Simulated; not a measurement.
**The Zr2CF2 MXene monolayer under a gate**

Aim: charge, voltage and capacitance of the Zr2CF2 MXene monolayer in a field-effect set-up.

Method: plane-wave DFT, PBE-D3(BJ), built-in PAW.

### 1. The structure

The cell holds 5 atoms: 2 F, 2 Zr and 1 C. Its edges and angles: a = 3.289 Å, b = 3.289 Å, c = 40.191 Å, α = 90.0°, β = 90.0°, γ = 120.0°. Vacuum lies along c.

### 2. Relaxing the slab

The starting cell is a guess, so the in-plane lattice and the atoms are relaxed first, with the slab cut off from its images along the normal.

input.yaml reads:

```yaml
crystal:
  lattice:
    - [3.289, 0.0, 0.0]
    - [-1.6445, 2.848357553, 0.0]
    - [0.0, 0.0, 40.1906824045]
  atoms:
    - { symbol: F, position: [0.3333333333, 0.6666666667, 0.4428887228] }
    - { symbol: Zr, position: [0.6666666667, 0.3333333333, 0.4677101334] }
    - { symbol: C, position: [0.0, 0.0, 0.5] }
    - { symbol: Zr, position: [0.3333333333, 0.6666666667, 0.5322898666] }
    - { symbol: F, position: [0.6666666667, 0.3333333333, 0.5571112772] }
  periodic: [true, true, false]
kpoints:
  mp_grid: { grid: [12, 12, 1] }
hamiltonian:
  xc: pbe
  dispersion: d3bj
scf:
  occupations: { method: fermi_dirac, width: 0.05 }
  convergence: { dr2_threshold: 1.0e-09 }
relax:
  f_tol: 0.004
  max_steps: 90
  cell: {}
output:
  write_potential: true
  write_density: true
  volumetric_format: npy
```

Started as:

```
$ dft run input.yaml --threads 4 --pin off --max-ram 6144MiB --backend cpu --events-out ev --progress --plain --runs-dir out
```

Numbers of over 12 decimals in the logs are rounded to 6 here.

Log:

```text
Warning: relax.cell: scf.convergence.dr2_threshold = 1e-9 eV is looser than the 2.34865266811e-10 eV advised for a relaxation that steers and ends on the stress (1e-10 eV for each atom of the cell: 5, times the square of relax.cell.stress_2d_tol = 0.05 N/m over 14.6 Å (the atoms' height at the walk's start and 5 Å past either face), 3.427e-2 GPa, over a crystal's default 0.05). What an SCF threshold leaves in a stress goes as its square root, and in the free energy as the threshold itself, and one threshold admits the most on a small cell: [figures from the program's tests cut] Set scf.convergence.dr2_threshold to 2.34865266811e-10 eV or tighter. [rest of the remark cut]
Engine: dft, x86_64-unknown-linux-gnu
Pseudopotentials: kind: paw
Pseudopotential: F, paw, valence charge 7, recommended cutoff 420 eV (normal), F.paw
Pseudopotential: Zr, paw, valence charge 12, recommended cutoff 420 eV (normal), Zr.paw
Pseudopotential: C, paw, valence charge 4, recommended cutoff 420 eV (normal), C.paw
Functional definition: PBE
  parameter kappa = 0.804
  parameter beta = 0.066725
  exchange = pbe_x(kappa = kappa, mu = beta*pi^2/3)
  correlation = pbe_c(beta = beta)
Crystal: 5 atoms, lattice volume = 376.516 Å³
Basis set: ecut = 420 eV, 7479 PW (Γ), exchange–correlation on 48×48×540 points (8 copies of the dense FFT grid, shifted against one another)
Bands: 26, of which v1, the nominal top of the filled ones, is band 21 counted from 1 (20 counted from 0)
Symmetry: 12 space group operations
Space group: P-3m1 (ITA 164), of the structure as read, at distance tolerance 7.2e-5 Å
k-points: 19 of 144
Non-local potential: F, projectors of the file, l = 0: 2, l = 1: 2, l = 2: 1
Non-local potential: Zr, projectors of the file, l = 0: 3, l = 1: 2, l = 2: 2, l = 3: 2
Non-local potential: C, projectors of the file, l = 0: 2, l = 1: 2, l = 2: 1
PAW form: soft (Blöchl's): semilocal exchange-correlation on the pseudo side does not see the compensation charge
PAW one-centre angular grid: F, 110 points (default); XC on 64 Gauss nodes
PAW one-centre angular grid: Zr, 590 points (default); XC on 64 Gauss nodes
PAW one-centre angular grid: C, 110 points (default); XC on 64 Gauss nodes
Initial density: superposition of atomic densities (neutral atoms: chi_scale 0, normalization atom), corrected by the library's trained network
Initial wavefunctions: pseudopotential atomic-orbital guess
Functional: x = pbe(κ = 0.804, μ = 0.219515), c = pbe(β = 0.066725)
SCF iter   1: F=—  HF=-10240.911794 eV  |F-HF|=—  |Δ(HF+E_count)|=         —  Δρ=2.94e-3  dr2=5.77e-2  ethr=1.77e-3  ⟨swp⟩=11.4  Hψ=3471  notcnv=0
preconditioner: auto → LDOS  [metal: Δε(μ)=0.102 eV  Ē_g=8.892 eV  σ=0.050 eV  W_gap=0.46  n_scr=24 (ndim 8)  ℏωp=9.0 eV  f_vac=0.810  D(μ)=1.17/eV (n_scr^D=8)  β→1.0]
SCF iter   2: F=—  HF=-10240.911620 eV  |F-HF|=—  |Δ(HF+E_count)|=   1.74e-4  Δρ=3.18e-3  dr2=3.30e-2  ethr=1.37e-4  ⟨swp⟩=5.1  Hψ=1461  notcnv=0  defer=4
SCF iter   3: F=—  HF=-10240.902173 eV  |F-HF|=—  |Δ(HF+E_count)|=   9.45e-3  Δρ=7.80e-4  dr2=1.99e-3  ethr=7.86e-5  ⟨swp⟩=3.7  Hψ=1117  notcnv=0  defer=5
SCF iter   4: F=—  HF=-10240.901683 eV  |F-HF|=—  |Δ(HF+E_count)|=   4.89e-4  Δρ=1.21e-4  dr2=1.22e-4  ethr=4.73e-6  ⟨swp⟩=3.5  Hψ=1046  notcnv=0  defer=4
SCF iter   5: F=—  HF=-10240.901686 eV  |F-HF|=—  |Δ(HF+E_count)|=   2.48e-6  Δρ=6.14e-5  dr2=1.75e-5  ethr=2.91e-7  ⟨swp⟩=3.4  Hψ=1125  notcnv=0  defer=4
SCF iter   6: F=—  HF=-10240.901561 eV  |F-HF|=—  |Δ(HF+E_count)|=   1.25e-4  Δρ=1.53e-5  dr2=5.53e-7  ethr=4.17e-8  ⟨swp⟩=3.1  Hψ=917  notcnv=0  defer=4
SCF iter   7: F=—  HF=-10240.901447 eV  |F-HF|=—  |Δ(HF+E_count)|=   1.14e-4  Δρ=4.62e-6  dr2=5.17e-8  ethr=1.32e-9  ⟨swp⟩=3.4  Hψ=1136  notcnv=0  defer=4
SCF iter   8: F=—  HF=-10240.901447 eV  |F-HF|=—  |Δ(HF+E_count)|=   2.32e-7  Δρ=7.51e-7  dr2=1.60e-9  ethr=1.23e-10  ⟨swp⟩=3.9  Hψ=1164  notcnv=0  defer=4
SCF iter   9: F=-10240.901447 eV  HF=-10240.901447 eV  |F-HF|=1.27e-9  |Δ(HF+E_count)|=   8.49e-9  Δρ=1.82e-7  dr2=8.89e-11  ethr=2.38e-12  ⟨swp⟩=12.2  Hψ=4024  notcnv=0
SCF 1 converged in 9 iterations: F = -10240.901447 eV  dr2 = 8.89e-11
  greatest PAW one-centre occupation: 0.996 electrons in one spin orbital (limit 2), on the Zr atom at site 3 (counted from 0), in its partial waves of l = 0
relax step   1: F+E_penalty+E_count = -10240.90144691 eV  Δ(F+E_penalty+E_count) = +0.000e0 eV  max|allowed force component| = 4.212e0 eV/Å  Δτ_max = 0.0000 Å  P = +8.929 N/m  Ω = 376.516 Å³  fix = [c, alpha, beta]  reactions: c +0.000 N/m  (9 SCF iters, accepted)
Crystal: 5 atoms, lattice volume = 373.685 Å³
Basis set: ecut = 420 eV, 7443 PW (Γ), exchange–correlation on 48×48×540 points (8 copies of the dense FFT grid, shifted against one another)
Initial density: handed on by an earlier stage of this run
Initial wavefunctions: those handed on with the density
iter 1 solved again at ethr=1.84e-3 eV; its pass at ethr=3.10e-3 eV (dr2=7.73e-1 eV) is discarded
SCF iter   1: F=—  HF=-10242.228754 eV  |F-HF|=—  |Δ(HF+E_count)|=         —  Δρ=1.10e-2  dr2=7.78e-1  ethr=1.84e-3  ⟨swp⟩=1.6  Hψ=4073  notcnv=0
preconditioner: auto → LDOS  [metal: Δε(μ)=0.089 eV  Ē_g=8.726 eV  σ=0.050 eV  W_gap=0.36  n_scr=24 (ndim 8)  ℏωp=9.0 eV  f_vac=0.816  D(μ)=1.30/eV (n_scr^D=10)  β→1.0]
SCF iter   2: F=—  HF=-10242.028926 eV  |F-HF|=—  |Δ(HF+E_count)|=   2.00e-1  Δρ=7.72e-3  dr2=2.79e-1  ethr=1.84e-3  ⟨swp⟩=5.6  Hψ=1604  notcnv=0  defer=2
SCF iter   3: F=—  HF=-10241.940745 eV  |F-HF|=—  |Δ(HF+E_count)|=   8.82e-2  Δρ=1.77e-3  dr2=1.41e-2  ethr=6.64e-4  ⟨swp⟩=3.7  Hψ=1149  notcnv=0  defer=6
SCF iter   4: F=—  HF=-10241.939249 eV  |F-HF|=—  |Δ(HF+E_count)|=   1.50e-3  Δρ=5.05e-4  dr2=7.75e-4  ethr=3.37e-5  ⟨swp⟩=2.9  Hψ=1020  notcnv=0  defer=6
SCF iter   5: F=—  HF=-10241.939468 eV  |F-HF|=—  |Δ(HF+E_count)|=   2.19e-4  Δρ=1.45e-4  dr2=5.95e-5  ethr=1.84e-6  ⟨swp⟩=3.4  Hψ=1135  notcnv=0  defer=6
SCF iter   6: F=—  HF=-10241.939502 eV  |F-HF|=—  |Δ(HF+E_count)|=   3.45e-5  Δρ=9.03e-5  dr2=1.80e-5  ethr=1.42e-7  ⟨swp⟩=3.4  Hψ=1121  notcnv=0  defer=6
SCF iter   7: F=—  HF=-10241.939502 eV  |F-HF|=—  |Δ(HF+E_count)|=   3.23e-7  Δρ=1.31e-5  dr2=4.06e-7  ethr=4.28e-8  ⟨swp⟩=2.8  Hψ=917  notcnv=0  defer=6
SCF iter   8: F=—  HF=-10241.939387 eV  |F-HF|=—  |Δ(HF+E_count)|=   1.14e-4  Δρ=2.82e-6  dr2=2.54e-8  ethr=9.66e-10  ⟨swp⟩=3.7  Hψ=1201  notcnv=0  defer=6
SCF iter   9: F=—  HF=-10241.939387 eV  |F-HF|=—  |Δ(HF+E_count)|=   8.67e-8  Δρ=9.07e-7  dr2=2.75e-9  ethr=6.04e-11  ⟨swp⟩=3.3  Hψ=1145  notcnv=0  defer=6
[...]
SCF iter   2: F=—  HF=-10242.020677 eV  |F-HF|=—  |Δ(HF+E_count)|=   3.24e-2  Δρ=4.90e-3  dr2=1.05e-1  ethr=6.67e-4  ⟨swp⟩=4.9  Hψ=1218  notcnv=0  defer=1
SCF iter   3: F=—  HF=-10241.998506 eV  |F-HF|=—  |Δ(HF+E_count)|=   2.22e-2  Δρ=1.43e-3  dr2=9.43e-3  ethr=2.51e-4  ⟨swp⟩=3.1  Hψ=1109  notcnv=0  defer=7
SCF iter   4: F=—  HF=-10241.996994 eV  |F-HF|=—  |Δ(HF+E_count)|=   1.51e-3  Δρ=2.78e-4  dr2=2.05e-4  ethr=2.25e-5  ⟨swp⟩=2.9  Hψ=945  notcnv=0  defer=7
SCF iter   5: F=—  HF=-10241.997132 eV  |F-HF|=—  |Δ(HF+E_count)|=   1.38e-4  Δρ=9.57e-5  dr2=2.21e-5  ethr=4.88e-7  ⟨swp⟩=3.9  Hψ=1205  notcnv=0  defer=7
SCF iter   6: F=—  HF=-10241.997284 eV  |F-HF|=—  |Δ(HF+E_count)|=   1.51e-4  Δρ=2.97e-5  dr2=2.59e-6  ethr=5.27e-8  ⟨swp⟩=3.1  Hψ=1069  notcnv=0  defer=7
SCF iter   7: F=—  HF=-10241.997170 eV  |F-HF|=—  |Δ(HF+E_count)|=   1.14e-4  Δρ=8.74e-6  dr2=1.70e-7  ethr=6.16e-9  ⟨swp⟩=3.5  Hψ=1154  notcnv=0  defer=7
SCF iter   8: F=—  HF=-10241.997170 eV  |F-HF|=—  |Δ(HF+E_count)|=   2.50e-7  Δρ=2.21e-6  dr2=1.01e-8  ethr=4.04e-10  ⟨swp⟩=3.3  Hψ=1100  notcnv=0  defer=7
SCF iter   9: F=—  HF=-10241.997170 eV  |F-HF|=—  |Δ(HF+E_count)|=   1.17e-7  Δρ=9.52e-7  dr2=2.89e-9  ethr=2.38e-12  ⟨swp⟩=13.6  Hψ=4645  notcnv=0
SCF iter  10: F=-10241.997170 eV  HF=-10241.997170 eV  |F-HF|=1.01e-8  |Δ(HF+E_count)|=   2.16e-8  Δρ=2.16e-7  dr2=1.17e-10  ethr=2.38e-12  ⟨swp⟩=11.9  Hψ=4015  notcnv=0
SCF 3 converged in 10 iterations: F = -10241.997170 eV  dr2 = 1.17e-10
relax step   3: F+E_penalty+E_count = -10241.99717004 eV  Δ(F+E_penalty+E_count) = -5.778e-2 eV  max|allowed force component| = 3.885e-1 eV/Å  Δτ_max = 0.1979 Å  P = +1.459 N/m  Ω = 361.724 Å³  energy of the carried Pulay correction = +6.771e-3 eV  fix = [c, alpha, beta]  reactions: c +0.000 N/m  (10 SCF iters, accepted)
[...]
relax step   4: F+E_penalty+E_count = -10242.07744184 eV  Δ(F+E_penalty+E_count) = -8.027e-2 eV  max|allowed force component| = 3.141e-1 eV/Å  Δτ_max = 0.1077 Å  P = +0.493 N/m  Ω = 372.301 Å³  energy of the carried Pulay correction = +1.902e-3 eV  fix = [c, alpha, beta]  reactions: c +0.000 N/m  (9 SCF iters, accepted)
[...]
relax step   5: F+E_penalty+E_count = -10242.07993619 eV  Δ(F+E_penalty+E_count) = -2.494e-3 eV  max|allowed force component| = 7.975e-2 eV/Å  Δτ_max = 0.0185 Å  P = -0.406 N/m  Ω = 376.163 Å³  energy of the carried Pulay correction = +1.586e-4 eV  fix = [c, alpha, beta]  reactions: c -0.000 N/m  (7 SCF iters, accepted)
[...]
relax step   6: F+E_penalty+E_count = -10242.08117217 eV  Δ(F+E_penalty+E_count) = -1.236e-3 eV  max|allowed force component| = 1.500e-3 eV/Å  Δτ_max = 0.0037 Å  P = -0.020 N/m  Ω = 374.890 Å³  energy of the carried Pulay correction = +7.312e-4 eV  fix = [c, alpha, beta]  reactions: c -0.000 N/m  (7 SCF iters, accepted)
Initial wavefunctions: pseudopotential atomic-orbital guess (no wavefunctions were taken with the density)
iter 1 solved again at ethr=2.40e-8 eV; its pass at ethr=3.10e-3 eV (dr2=1.01e-5 eV) is discarded
SCF iter   1: F=—  HF=-10242.080551 eV  |F-HF|=—  |Δ(HF+E_count)|=         —  Δρ=1.51e-5  dr2=1.28e-7  ethr=2.40e-8  ⟨swp⟩=7.8  Hψ=6003  notcnv=0
preconditioner: auto → LDOS  [metal: Δε(μ)=0.060 eV  Ē_g=8.297 eV  σ=0.050 eV  W_gap=0.28  n_scr=24 (ndim 8)  ℏωp=9.0 eV  f_vac=0.807  D(μ)=1.40/eV (n_scr^D=10)  β→1.0]
SCF iter   2: F=—  HF=-10242.080443 eV  |F-HF|=—  |Δ(HF+E_count)|=   1.07e-4  Δρ=8.81e-6  dr2=1.54e-7  ethr=3.05e-10  ⟨swp⟩=3.8  Hψ=1319  notcnv=0
SCF iter   3: F=—  HF=-10242.080443 eV  |F-HF|=—  |Δ(HF+E_count)|=   4.19e-8  Δρ=1.87e-6  dr2=7.08e-9  ethr=3.05e-10  ⟨swp⟩=2.6  Hψ=879  notcnv=0
SCF iter   4: F=-10242.080443 eV  HF=-10242.080443 eV  |F-HF|=5.69e-10  |Δ(HF+E_count)|=   9.47e-9  Δρ=2.70e-7  dr2=2.16e-10  ethr=2.38e-12  ⟨swp⟩=14.5  Hψ=5203  notcnv=0
SCF 7 converged in 4 iterations: F = -10242.080443 eV  dr2 = 2.16e-10
relax step   7: F+E_penalty+E_count = -10242.08044323 eV  Δ(F+E_penalty+E_count) = +7.289e-4 eV  max|allowed force component| = 1.376e-3 eV/Å  Δτ_max = 0.0000 Å  P = -0.015 N/m  Ω = 374.890 Å³  fix = [c, alpha, beta]  reactions: c -0.000 N/m  stress off target by 1.55e-2 N/m on what of the cell is left free  SCF on the basis re-selected at this cell (its energy is not comparable with the rows above)  (4 SCF iters)
basis re-selected at this cell: Δ(F+E_penalty+E_count) = +7.289e-4 eV, ΔP = +0.004 N/m vs the last step (what re-selecting the basis moved, of the pressure what is left beyond the Pulay correction that the steps carried, after the strain that the cell walked since its last selection, with what the two solves' SCF thresholds leave and, on support functions, any second-order correction that the steps lacked; it is no m [...]
WARN: The output density's exchange-correlation potential varies sharply where the density is thin. Do not read a vacuum level from v_tot or v_xc, or from such a field of the output density. On a cell that repeats whose density bears no net charge and no dipole along the vacuum's axis use v_es (v_loc + v_h of the components); under efield.dipole_correction with no amplitude use v_es + v_field, which holds any externa [...]
SCF converged after 4 iterations
Free energy (F): -10242.080443 eV
Harris-Foulkes:  -10242.080443 eV  (|F-HF|=5.69e-10)
Internal energy: -10242.068787 eV  (E = F + TS)
E sigma→0 (E₀):  -10242.074615 eV
Entropy (-TS):   -0.011656 eV (-2.331 meV/atom)
Fermi energy:    -3.985408 eV
--- Per-component energies (eV) ---
  E_band       = -928.061984
  E_kinetic    = 1173.698066
  E_local      = -138643.583879  (includes V_loc(G=0)·N_el)
  E_nonlocal   = 330.953205
  E_hartree    = 68579.629367
  E_xc         = -534.620685
  E_vxc        = -650.833401  (∫ρ·V_xc dr)
  E_paw        = -6406.928121  (= ΣΔE_a)
  E_vpaw       = -297.558587  (= ΣTr[D̂ρ^β])
  E_aug_tail   = 0.004133  (compensation charges beyond the density's cutoff)
  E_ewald      = 65259.783890
  E_disp       = -1.004764  (pairwise vdW)
  E_smearing   = -0.011656  (= −TS)
  E_closure    = -0.000000  (closes the sum)
  Σ components = -10242.080443   (vs F -10242.080443, Δ=0.00e0)
--- Forces (eV/Å), atoms counted from 1 ---
  atom   1  F      0.00000000    -0.00000000    -0.00137570
  atom   2  Zr     0.00000000    -0.00000000    -0.00110155
  atom   3  C      0.00000000    -0.00000000     0.00000000
  atom   4  Zr    -0.00000000     0.00000000     0.00110155
  atom   5  F      0.00000000     0.00000000     0.00137570
  max |Σ_I F_I| component: 9.25e-18 eV/Å
--- 2D stress c σ (N/m, compression-positive) ---
       -0.015456       0.000000      -0.000000
        0.000000      -0.015456      -0.000000
       -0.000000      -0.000000      -0.000000
  P = ½ c Tr σ = -0.0155 N/m
--- Band table (eV; the first three rows and the last of 19) ---
  k-point 0: bands = [... 17 lower, -8.2962, -7.0603, -7.0603, -3.8001, -3.8001, -3.5880, -2.0822, -1.7140, ... 1 higher]
  k-point 1: bands = [... 17 lower, -8.2260, -7.2507, -7.0758, -4.0598, -3.6516, -3.5187, -1.9349, -1.8126, ... 1 higher]
  k-point 2: bands = [... 17 lower, -8.0640, -7.6421, -7.0999, -4.6252, -3.2816, -3.2269, -1.9724, -1.8813, ... 1 higher]
  k-point 18: bands = [... 17 lower, -8.0975, -8.0975, -7.3798, -3.5632, -2.7429, -2.7429, -1.3788, -0.8829, ... 1 higher]
  the weakly bound empty levels are not read free of the cell's end (no_gap_told)
--- Relaxed structure (6 steps of the walk, 6 accepted, 1 SCFs on fresh bases) ---
  F+E_penalty+E_count = -10242.08044323 eV   max|allowed force component| = 1.376e-3 eV/Å   (the final SCF, on the basis selected at the relaxed cell)
  cell:  # Å, volume = 374.8905 Å³
    - [3.281891, 0.0, 0]
    - [-1.640946, 2.842201, 0]
    - [0, 0, 40.1906824045]
  atoms:
    - { symbol: F, position: [0.333333, 0.666667, 0.436103] }
    - { symbol: Zr, position: [0.666667, 0.333333, 0.469332] }
    - { symbol: C, position: [0, 0, 0.5] }
    - { symbol: Zr, position: [0.333333, 0.666667, 0.530668] }
    - { symbol: F, position: [0.666667, 0.333333, 0.563897] }
```

It took 18 s on 4 threads of Intel Xeon Platinum 8488C (Sapphire Rapids), shared host; peak memory 0.89 GiB.

The steps of the relaxation:

```csv
step,energy less that of the first step (eV),largest force component (eV/Å),volume (Å³)
1,0.0000,4.2122,376.52
2,-1.0379,1.8452,373.68
3,-1.0957,0.3885,361.72
4,-1.1760,0.3141,372.30
5,-1.1785,0.0798,376.16
6,-1.1797,0.0015,374.89
7*,-1.1790,0.0014,374.89
```

Relaxation steps marked * repeat the geometry before them on a plane-wave basis chosen anew for their cell, so energy and pressure can jump there.

The run keeps the 12 symmetry operations that it works with, so distortions that break them were not tested.

```csv
cell as run,before,after,change
a (Å),3.289,3.282,-0.2 %
b (Å),3.289,3.282,-0.2 %
```

The atoms that moved most (Å, along periodic axes as changes of fractional coordinates times the final cell, across vacuum about the mean position):

```csv
atom,dx,dy,dz,length
F5,0.000,0.000,0.273,0.273
F1,0.000,0.000,-0.273,0.273
Zr4,0.000,0.000,-0.065,0.065
Zr2,0.000,0.000,0.065,0.065
```

Final coordinates:

```xyz
5
Lattice="3.2819 0.0000 0.0000 -1.6409 2.8422 0.0000 0.0000 0.0000 40.1907" Properties=species:S:1:pos:R:3
F     0.0000    1.8948   17.5273
Zr    1.6409    0.9474   18.8628
C     0.0000    0.0000   20.0953
Zr    0.0000    1.8948   21.3279
F     1.6409    0.9474   22.6634
```

Numbers from this step:

| Item | Value |
| --- | --- |
| energy at zero smearing | -10242.0746 eV |

The lattice constant a goes from 3.289 to 3.282 Å.

[end of part 1 of 3]

[Logs are printed without paths, hosts, clocks, repeated set-up lines and the standing remarks that a program may print on its own settings, such as how far it seeks lower states.]

[Hosts, paths, dates, database ids (printed as entryN), source tags and the programs' standing remarks are cut or masked in the printed files.]

[Maps of the electrostatic potential energy from the program leave out the sawtooth potential of an applied field or a dipole correction, so their vacuum need not be flat; planar profiles and work functions include it.]
